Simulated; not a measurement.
# The F-CC-F chair bilayer (AA) under a gate, part 3 of 3

How does the F-CC-F chair bilayer (AA) take up charge from its gate?

Plane-wave DFT, PBE-D3(BJ), built-in PAW.

So far. Step 8 (Gated layer, added electrons -1×10¹³ per cm², start …): Against the uncharged case this takes -2.43 V.

### Step 9. Gated layer, added electrons -3×10¹³ per cm², start atoms

The input, input.yaml:

```yaml
crystal:
  lattice:
    - [2.5978510618, 0.0, 0.0]
    - [-1.2989255309, 2.2498050148, 0.0]
    - [0.0, 0.0, 48.1736018783]
  atoms:
    - { symbol: F, position: [0.6666666667, 0.3333333333, 0.4047860081] }
    - { symbol: C, position: [0.6666666667, 0.3333333333, 0.4332547283] }
    - { symbol: C, position: [0.3333333333, 0.6666666667, 0.4434710803] }
    - { symbol: F, position: [0.3333333333, 0.6666666667, 0.4719334572] }
    - { symbol: F, position: [0.6666666667, 0.3333333333, 0.5280665428] }
    - { symbol: C, position: [0.6666666667, 0.3333333333, 0.5565289197] }
    - { symbol: C, position: [0.3333333333, 0.6666666667, 0.5667452717] }
    - { symbol: F, position: [0.3333333333, 0.6666666667, 0.5952139919] }
  periodic: [true, true, false]
  symmetry: { detect: true }
total_charge: 0.017534
kpoints:
  mp_grid: { grid: [66, 66, 1] }
hamiltonian:
  xc: pbe
  dispersion: d3bj
scf:
  occupations: { method: fermi_dirac, width: 0.02585 }
  convergence: { dr2_threshold: 1.0e-10 }
output:
  forces: true
  eigenvalues: true
  write_potential: true
  write_density: true
  volumetric_format: npy
external_charges:
  - { charge: 0, barrier: 10, axis: 3, height: 32.174, sigma: 0.25 }
  - { charge: -0.017534, axis: 3, height: 33.674, sigma: 0.5 }
```

On the command line:

```
> dft run input.yaml --threads 4 --pin off --max-ram 16384MiB --backend cpu --events-out ev --progress --plain --runs-dir out
```

Numbers of over 12 decimals in the logs are rounded to 6 here.

Output:

```text
[...]
Crystal: 8 atoms, lattice volume = 281.558 Å³
Basis set: ecut = 420 eV, 5651 PW (Γ), exchange–correlation on 36×36×648 points (8 copies of the dense FFT grid, shifted against one another)
Bands: 30, of which v1, the nominal top of the filled ones, is band 22 counted from 1 (21 counted from 0)
Symmetry: 6 space group operations
k-points: 397 of 4356 (time reversal used)
[...]
--- Band table (eV; the first three rows and the last of 397) ---
  k-point 0: bands = [... 18 lower, -9.0504, -9.0504, -8.9466, -8.9466, -5.9095, -5.6105, -1.6467, -1.6467, ... 4 higher]
  k-point 1: bands = [... 18 lower, -9.0677, -9.0565, -8.9638, -8.9526, -5.8952, -5.5960, -1.6460, -1.6309, ... 4 higher]
  k-point 2: bands = [... 18 lower, -9.1188, -9.0742, -9.0144, -8.9701, -5.8534, -5.5536, -1.6428, -1.5835, ... 4 higher]
  k-point 396: bands = [... 18 lower, -12.6382, -12.5073, -12.0596, -11.9100, -0.1075, -0.1003, -0.0127, 0.0607, ... 4 higher]
[key lines of the parts left out:]
SCF converged after 13 iterations
Free energy (F): -4233.112256 eV
Fermi energy:    -8.984619 eV
```

Wall time 2.9 min (4 threads of Arm Neoverse V1, shared host); peak memory 2.4 GiB.

Against the uncharged case this takes -4.22 V.

### Step 10. Gated layer, added electrons -6×10¹³ per cm²

Edit input.yaml of step 9 so:

```diff
@@ -16,5 +16,8 @@
   symmetry: { detect: true }
-total_charge: 0.017534
+total_charge: 0.035068
 kpoints:
   mp_grid: { grid: [66, 66, 1] }
+  band_path:
+    path: [[0, 0, 0], [0.5, 0, 0], [0.33333333, 0.33333333, 0], [0, 0, 0]]
+    npoints: 16
 hamiltonian:
@@ -28,2 +31,3 @@
   eigenvalues: true
+  dos: { projected: true, e_range: [-3, 3], de: 0.01 }
   write_potential: true
@@ -31,4 +35,5 @@
   volumetric_format: npy
+  elf: true
 external_charges:
   - { charge: 0, barrier: 10, axis: 3, height: 32.174, sigma: 0.25 }
-  - { charge: -0.017534, axis: 3, height: 33.674, sigma: 0.5 }
+  - { charge: -0.035068, axis: 3, height: 33.674, sigma: 0.5 }
```

Output:

```text
[...]
Crystal: 8 atoms, lattice volume = 281.558 Å³
Basis set: ecut = 420 eV, 5651 PW (Γ), exchange–correlation on 36×36×648 points (8 copies of the dense FFT grid, shifted against one another)
Bands: 30, of which v1, the nominal top of the filled ones, is band 22 counted from 1 (21 counted from 0)
Symmetry: 6 space group operations
k-points: 397 of 4356 (time reversal used)
[...]
k-point 0: bands = [... 18 lower, -10.3770, -10.3770, -10.2252, -10.2252, -7.2208, -6.8910, -2.9732, -2.9732, ... 4 higher]
  k-point 1: bands = [... 18 lower, -10.3943, -10.3830, -10.2422, -10.2311, -7.2065, -6.8765, -2.9726, -2.9574, ... 4 higher]
  k-point 2: bands = [... 18 lower, -10.4453, -10.4007, -10.2922, -10.2483, -7.1647, -6.8340, -2.9694, -2.9100, ... 4 higher]
  k-point 396: bands = [... 18 lower, -13.9501, -13.6930, -13.3829, -13.1564, -1.4324, -1.4250, -1.3203, -1.1771, ... 4 higher]
[key lines of the parts left out:]
SCF converged after 14 iterations
Free energy (F): -4232.911692 eV
Fermi energy:    -10.310720 eV
```

It took 3.1 min on 4 threads; peak memory 2.4 GiB; 12 min of CPU time.

The density of states has structure finer than the step of the table below, so its rows give means over 0.2 eV, whole bins alone (the curve runs from -3 to 1.99 eV). Peaks (eV: height): -1.50: 4.06, -1.30: 3.75.

The density of states by energy, zero at the Fermi level; means over each step:

```csv
energy (eV),density of states (states/eV a cell)
-2.8,1.86
-2.6,1.90
-2.4,1.92
-2.2,1.99
-2.0,2.11
-1.8,2.31
-1.6,2.82
-1.4,3.19
-1.2,2.51
-1.0,1.80
-0.8,1.44
-0.6,1.20
-0.4,1.02
-0.2,0.881
0.0,0.452
0.2,0
```

Against the uncharged case this takes -6.87 V.

### Step 11. Gated layer, added electrons -10×10¹³ per cm²

Edit input.yaml of step 10 so:

```diff
@@ -16,3 +16,3 @@
   symmetry: { detect: true }
-total_charge: 0.035068
+total_charge: 0.058447
 kpoints:
@@ -38,2 +38,2 @@
   - { charge: 0, barrier: 10, axis: 3, height: 32.174, sigma: 0.25 }
-  - { charge: -0.035068, axis: 3, height: 33.674, sigma: 0.5 }
+  - { charge: -0.058447, axis: 3, height: 33.674, sigma: 0.5 }
```

Output:

```text
[...]
Crystal: 8 atoms, lattice volume = 281.558 Å³
Basis set: ecut = 420 eV, 5651 PW (Γ), exchange–correlation on 36×36×648 points (8 copies of the dense FFT grid, shifted against one another)
Bands: 30, of which v1, the nominal top of the filled ones, is band 22 counted from 1 (21 counted from 0)
Symmetry: 6 space group operations
k-points: 397 of 4356 (time reversal used)
[...]
k-point 0: bands = [... 18 lower, -12.1416, -12.1416, -11.9318, -11.9318, -8.9728, -8.5992, -4.7378, -4.7378, ... 4 higher]
  k-point 1: bands = [... 18 lower, -12.1590, -12.1477, -11.9486, -11.9376, -8.9585, -8.5846, -4.7371, -4.7220, ... 4 higher]
  k-point 2: bands = [... 18 lower, -12.2100, -12.1654, -11.9978, -11.9546, -8.9167, -8.5421, -4.7340, -4.6746, ... 4 higher]
  k-point 396: bands = [... 18 lower, -15.6976, -15.2823, -15.1459, -14.8153, -3.1957, -3.1889, -3.0655, -2.8347, ... 4 higher]
[key lines of the parts left out:]
SCF converged after 14 iterations
Free energy (F): -4232.576229 eV
Fermi energy:    -12.071997 eV
```

Elapsed: 3.2 min, on 4 threads; peak memory 2.4 GiB; 13 min of CPU time.

The density of states has structure finer than the step of the table below, so its rows give means over 0.2 eV, whole bins alone (the curve runs from -3 to 1.99 eV). Peaks (eV: height): -1.50: 4.05, -1.23: 3.33.

Density of states against energy, zero at the Fermi level; means over each step:

energy (eV), density of states (states/eV a cell) and a bar:
```
     -2.8       2.34 ########################
     -2.6       1.91 ####################
     -2.4       1.93 ####################
     -2.2       1.99 ####################
     -2.0       2.10 ######################
     -1.8       2.29 ########################
     -1.6       2.79 #############################
     -1.4       2.92 ##############################
     -1.2       2.80 #############################
     -1.0       1.95 ####################
     -0.8       1.53 ################
     -0.6       1.26 #############
     -0.4       1.06 ###########
     -0.2       0.91 #########
      0.0       0.49 #####
      0.2       0.08 #
      0.4       0.00
```

Against the uncharged case this takes -10.39 V.

### Step 12. The series together

This step: plane-wave DFT, PBE-D3(BJ), built-in PAW; charging by gates.

The potential behind each gate is read from every run and counted from the uncharged case.

Voltage on the gate against the layer's Fermi level, from the uncharged case. Table of gate voltage by added electrons:

```csv
added electrons (10¹³ per cm²),gate voltage (V)
-10.00,-10.4
-6.00,-6.87
-3.00,-4.22
-1.00,-2.43
0.00,0
1.00,2.48
3.00,4.31
6.00,6.95
10.00,10.2
```

Charge step over voltage step between neighbouring densities. Total capacitance against added electrons:

```csv
added electrons (10¹³ per cm²),total capacitance (µF/cm²)
-8.00,1.82
-4.50,1.81
-2.00,1.80
-0.50,0.659
0.50,0.646
2.00,1.75
4.50,1.82
8.00,1.97
```

Work function of the face away from the gate. The work function of the far face by added electrons:

```csv
added electrons (1e13 /cm²),work function of the far face (eV)
-10.00,7.62
-6.00,7.63
-3.00,7.63
-1.00,7.62
0.00,6.12
1.00,4.65
3.00,4.66
6.00,4.64
10.00,4.62
```

By hand: 10¹³ electrons per cm² are 0.001 e/Å², which by Gauss's law end a field of 0.181 V/Å. At 10×10¹³ holes per cm² the field towards a gate is 1.810 V/Å, which over the 5 Å from the outer atoms would drop 9.05 V; the run needs 10.39 V.

### Step 13. The same run with other settings: basis.ecutrho_ratio = 6

This step: plane-wave DFT, PBE-D3(BJ), built-in PAW.

A run with a changed input: it repeats the earlier run at 1 × 10¹³ added electrons per cm² with basis.ecutrho_ratio to 6.

input.yaml, the sections that differ from step 11:

```yaml
total_charge: -0.005845
kpoints:
  mp_grid: { grid: [66, 66, 1] }
output:
  forces: true
  eigenvalues: true
  write_potential: true
  write_density: true
  volumetric_format: npy
external_charges:
  - { charge: 0, barrier: 10, axis: 3, height: 32.174, sigma: 0.25 }
  - { charge: 0.005845, axis: 3, height: 33.674, sigma: 0.5 }
basis:
  ecutrho_ratio: 6
# crystal, hamiltonian, scf: as in step 11
```

Output:

```text
[...]
Crystal: 8 atoms, lattice volume = 281.558 Å³
Basis set: ecut = 420 eV, 5651 PW (Γ), exchange–correlation on 48×48×800 points (8 copies of the dense FFT grid, shifted against one another)
Bands: 31, of which v1, the nominal top of the filled ones, is band 22 counted from 1 (21 counted from 0)
Symmetry: 6 space group operations
k-points: 397 of 4356 (time reversal used)
[...]
SCF iter   1: F=—  HF=-4234.746051 eV  |F-HF|=—  |Δ(HF+E_count)|=         —  Δρ=6.37e-2  dr2=5.18e0  ethr=3.10e-3  ⟨swp⟩=12.0  Hψ=94924  notcnv=0
[...]
SCF iter  13: F=-4233.293002 eV  HF=-4233.293002 eV  |F-HF|=6.25e-10  |Δ(HF+E_count)|=  1.59e-10  Δρ=1.22e-7  dr2=4.99e-11  ethr=1.00e-12  ⟨swp⟩=25.9  Hψ=123973  notcnv=0
SCF 1 converged in 13 iterations: F = -4233.293002 eV  dr2 = 4.99e-11
[...]
SCF converged after 13 iterations
Free energy (F): -4233.293002 eV
[...]
Internal energy: -4233.292784 eV  (E = F + TS)
E sigma→0 (E₀):  -4233.292893 eV
Entropy (-TS):   -0.000218 eV (-0.027 meV/atom)
Fermi energy:    -4.146682 eV
[...]
--- Forces (eV/Å), atoms and charges each counted from 1 ---
  atom   1  F      0.00000000     0.00000000    -0.00187889
  atom   2  C      0.00000000     0.00000000     0.00896496
  atom   3  C      0.00000000    -0.00000000    -0.02576402
  atom   4  F      0.00000000     0.00000000     0.01889071
  atom   5  F      0.00000000    -0.00000000     0.01002774
  atom   6  C      0.00000000     0.00000000     0.00939525
  atom   7  C      0.00000000    -0.00000000    -0.08409432
  atom   8  F      0.00000000     0.00000000     0.06489189
  external charge   1     0.00000000     0.00000000     0.00009716
  external charge   2     0.00000000     0.00000000    -0.00052838
  max |Σ_I F_I| component, the external charges' with the atoms': 2.10e-6 eV/Å
--- Band table (eV; the first three rows and the last of 397) ---
  k-point 0: bands = [... 18 lower, -7.3321, -7.3321, -7.1982, -7.1982, -4.1910, -3.8875, 0.0766, 0.0766, ... 5 higher]
  k-point 1: bands = [... 18 lower, -7.3495, -7.3382, -7.2156, -7.2043, -4.1767, -3.8730, 0.0791, 0.0924, ... 5 higher]
  k-point 2: bands = [... 18 lower, -7.4007, -7.3560, -7.2667, -7.2220, -4.1349, -3.8308, 0.0862, 0.1398, ... 5 higher]
  k-point 396: bands = [... 18 lower, -10.8709, -10.8531, -10.3496, -10.1951, 1.5977, 1.6286, 1.7558, 1.7641, ... 5 higher]
```

Elapsed: 2.6 min, on 4 threads; peak memory 2.5 GiB.

Numbers from this step:

* energy at zero smearing: -4233.2929 eV
* potential beyond the upper barrier and gate, less the barrier, from the Fermi level: 3.643 eV

Force by atom:

```csv
atom,x (eV/Å),y (eV/Å),z (eV/Å),size
F1,0.0000,0.0000,-0.0019,0.0019
C2,0.0000,0.0000,0.0090,0.0090
C3,0.0000,0.0000,-0.0258,0.0258
F4,0.0000,0.0000,0.0189,0.0189
F5,0.0000,0.0000,0.0100,0.0100
C6,0.0000,0.0000,0.0094,0.0094
C7,0.0000,0.0000,-0.0841,0.0841
F8,0.0000,0.0000,0.0649,0.0649
```

```csv
quantity,this run,earlier run,difference
"potential beyond the upper barrier and gate, less the barrier, from the Fermi level (eV)",3.643,3.642,9.6e-5
```

Nothing in the table moves by 0.01 in its unit. The run took 13 SCF cycles against 14.

### Step 14. The same run with other settings

An input spoilt on purpose, to show how the run answers: it repeats the earlier run at 1 × 10¹³ added electrons per cm² with crystal.atoms[6].position to [0.85913344, 0.33333333, 0.52806654], and scf.max_iter set to 80.

Edit input.yaml of step 13 so:

```diff
@@ -12,3 +12,3 @@
     - { symbol: C, position: [0.6666666667, 0.3333333333, 0.5565289197] }
-    - { symbol: C, position: [0.3333333333, 0.6666666667, 0.5667452717] }
+    - { symbol: C, position: [0.85913344, 0.33333333, 0.52806654] }
     - { symbol: F, position: [0.3333333333, 0.6666666667, 0.5952139919] }
@@ -25,2 +25,3 @@
   convergence: { dr2_threshold: 1.0e-10 }
+  max_iter: 80
 output:
@@ -34,3 +35 @@
   - { charge: 0.005845, axis: 3, height: 33.674, sigma: 0.5 }
-basis:
-  ecutrho_ratio: 6
```

Output:

```text
Engine: dft, aarch64-unknown-linux-gnu
Pseudopotentials: kind: paw
Pseudopotential: F, paw, valence charge 7, recommended cutoff 420 eV (normal), F.paw
Pseudopotential: C, paw, valence charge 4, recommended cutoff 420 eV (normal), C.paw
Functional definition: PBE
  parameter kappa = 0.804
  parameter beta = 0.066725
  exchange = pbe_x(kappa = kappa, mu = beta*pi^2/3)
  correlation = pbe_c(beta = beta)
Crystal: 8 atoms, lattice volume = 281.558 Å³
Basis set: ecut = 420 eV, 5651 PW (Γ), exchange–correlation on 36×36×648 points (8 copies of the dense FFT grid, shifted against one another)
Bands: 31, of which v1, the nominal top of the filled ones, is band 22 counted from 1 (21 counted from 0)
Symmetry: 1 space group operations
Space group: P1 (ITA 1), of the structure as read, at distance tolerance 6.6e-5 Å
k-points: 2180 of 4356 (time reversal used)
Non-local potential: F, projectors of the file, l = 0: 2, l = 1: 2, l = 2: 1
Non-local potential: C, projectors of the file, l = 0: 2, l = 1: 2, l = 2: 1
PAW form: soft (Blöchl's): semilocal exchange-correlation on the pseudo side does not see the compensation charge
PAW one-centre angular grid: F, 110 points (default); XC on 64 Gauss nodes
PAW one-centre angular grid: C, 110 points (default); XC on 64 Gauss nodes
Initial density: superposition of atomic densities (neutral atoms: chi_scale 0, normalization atom, screened), built separately for each of the 3 bonded fragments (scf.initial_density.interfragment_charge_transfer: auto; true builds it for the cell as a whole; a typed value also counts as a typed key of the start: scf.initial_density.chi_scale says what that changes, if anything)
Initial wavefunctions: pseudopotential atomic-orbital guess
Functional: x = pbe(κ = 0.804, μ = 0.219515), c = pbe(β = 0.066725)
SCF iter   1: F=—  HF=-4067.205123 eV  |F-HF|=—  |Δ(HF+E_count)|=         —  Δρ=1.65e-1  dr2=6.25e1  ethr=3.10e-3  ⟨swp⟩=12.4  Hψ=525710  notcnv=0  defer=2
preconditioner: auto → LDOS  [metal: Δε(μ)=0.000 eV  Ē_g=14.378 eV  σ=0.026 eV  W_gap=0.00  n_scr=30 (ndim 8)  ℏωp=12.5 eV  f_vac=0.752  D(μ)=0.69/eV (n_scr^D=10)  β→1.0]
SCF iter   2: F=—  HF=-4247.710293 eV  |F-HF|=—  |Δ(HF+E_count)|=    1.81e2  Δρ=4.01e-1  dr2=1.20e4  ethr=3.10e-3  ⟨swp⟩=10.7  Hψ=415692  notcnv=0  defer=12763  recentre
SCF iter   3: F=—  HF=-4058.828840 eV  |F-HF|=—  |Δ(HF+E_count)|=    1.89e2  Δρ=1.18e-1  dr2=3.25e1  ethr=3.10e-3  ⟨swp⟩=6.1  Hψ=292314  notcnv=0  defer=5936
SCF iter   4: F=—  HF=-4057.632736 eV  |F-HF|=—  |Δ(HF+E_count)|=    1.20e0  Δρ=1.59e-1  dr2=3.61e2  ethr=3.10e-3  ⟨swp⟩=6.2  Hψ=224707  notcnv=0  defer=5358  recentre
SCF iter   5: F=—  HF=-4056.079140 eV  |F-HF|=—  |Δ(HF+E_count)|=    1.55e0  Δρ=1.32e-1  dr2=2.11e2  ethr=3.10e-3  ⟨swp⟩=4.2  Hψ=154110  notcnv=0  defer=5145
SCF iter   6: F=—  HF=-4053.459071 eV  |F-HF|=—  |Δ(HF+E_count)|=    2.62e0  Δρ=6.17e-2  dr2=1.54e1  ethr=3.10e-3  ⟨swp⟩=4.9  Hψ=189588  notcnv=0  defer=5385
SCF iter   7: F=—  HF=-4053.128088 eV  |F-HF|=—  |Δ(HF+E_count)|=   3.31e-1  Δρ=3.91e-2  dr2=1.66e1  ethr=3.10e-3  ⟨swp⟩=3.6  Hψ=166785  notcnv=0  defer=6907
SCF iter   8: F=—  HF=-4052.367173 eV  |F-HF|=—  |Δ(HF+E_count)|=   7.61e-1  Δρ=2.38e-2  dr2=6.79e0  ethr=3.10e-3  ⟨swp⟩=3.2  Hψ=96994  notcnv=0  defer=6805
SCF iter   9: F=—  HF=-4052.226881 eV  |F-HF|=—  |Δ(HF+E_count)|=   1.40e-1  Δρ=9.61e-3  dr2=1.03e0  ethr=3.10e-3  ⟨swp⟩=2.0  Hψ=88870  notcnv=0  defer=6171
SCF iter  10: F=—  HF=-4052.289861 eV  |F-HF|=—  |Δ(HF+E_count)|=   6.30e-2  Δρ=2.42e-2  dr2=5.61e0  ethr=2.35e-3  ⟨swp⟩=3.8  Hψ=146152  notcnv=0  defer=6011  recentre
SCF iter  11: F=—  HF=-4052.168205 eV  |F-HF|=—  |Δ(HF+E_count)|=   1.22e-1  Δρ=4.28e-3  dr2=1.73e-1  ethr=2.35e-3  ⟨swp⟩=2.2  Hψ=76651  notcnv=0  defer=5853
SCF iter  12: F=—  HF=-4052.165922 eV  |F-HF|=—  |Δ(HF+E_count)|=   2.28e-3  Δρ=3.82e-4  dr2=4.61e-4  ethr=3.92e-4  ⟨swp⟩=2.4  Hψ=100260  notcnv=0  defer=5764
```

The job ended after 10 min (4 threads; peak memory 11 GiB).

Residual by cycle:

cycle, log10 residual and a bar from the least value:
```
        1        1.8 #####################
        2        4.1 ##############################
        3        1.5 ####################
        4        2.6 ########################
        5        2.3 #######################
        6        1.2 ##################
        7        1.2 ##################
        8        0.8 #################
        9        0.0 ##############
       10        0.7 #################
       11       -0.8 ##########
       12       -3.3
```

The run was cut off at its time limit.

After 12 cycles the residual stands at 4.6e-4.

The fault put into the input: atoms that overlap.

### Step 15. Results

```json
{
 "gap with uncharged gates": "3.09 eV",
 "gate voltage at 10×10¹³ holes per cm²": "-10.39 V",
 "gate voltage at 10×10¹³ electrons per cm²": "+10.21 V",
 "total capacitance near 8×10¹³ holes per cm²": "1.82 µF/cm²"
}
```

What this shows: Putting 10×10¹³ holes per cm² on the layer takes -10.39 V on the gate; how far the Fermi level moves against the bands is taken for single layers without spin and with an even electron count alone. Between the first holes and the first electrons the voltage runs over 4.91 V: the drop across the plates for that charge, plus the way of the Fermi level through the region of the 3.09 eV gap. The zero of the voltage lies where the smearing puts the uncharged Fermi level. Plates 5 Å apart would give 1.77 µF/cm² in vacuum; the computed total runs from 0.65 to 1.97 µF/cm². A value over that of the plates means that the screening charge has its centre outside the outer atoms; a low density of states works the other way. Few carriers sample few k-points, so the slopes at the lowest densities depend on the mesh and on the temperature. The gates are charged sheets behind model barriers, not atoms.

[Logs are printed without paths, hosts, clocks, repeated set-up lines and the standing remarks that a program may print on its own settings, such as how far it seeks lower states.]

[Hosts, paths, dates, database ids (printed as entryN), source tags and the programs' standing remarks are cut or masked in the printed files.]

[Maps of the electrostatic potential energy from the program leave out the sawtooth potential of an applied field or a dipole correction, so their vacuum need not be flat; planar profiles and work functions include it.]

[The density of states shown here was stored with 400 of the rows of the run's finer table, so its peaks can read low, often by over a quarter, or be missed, and its means over a window can be off by a tenth or more.]
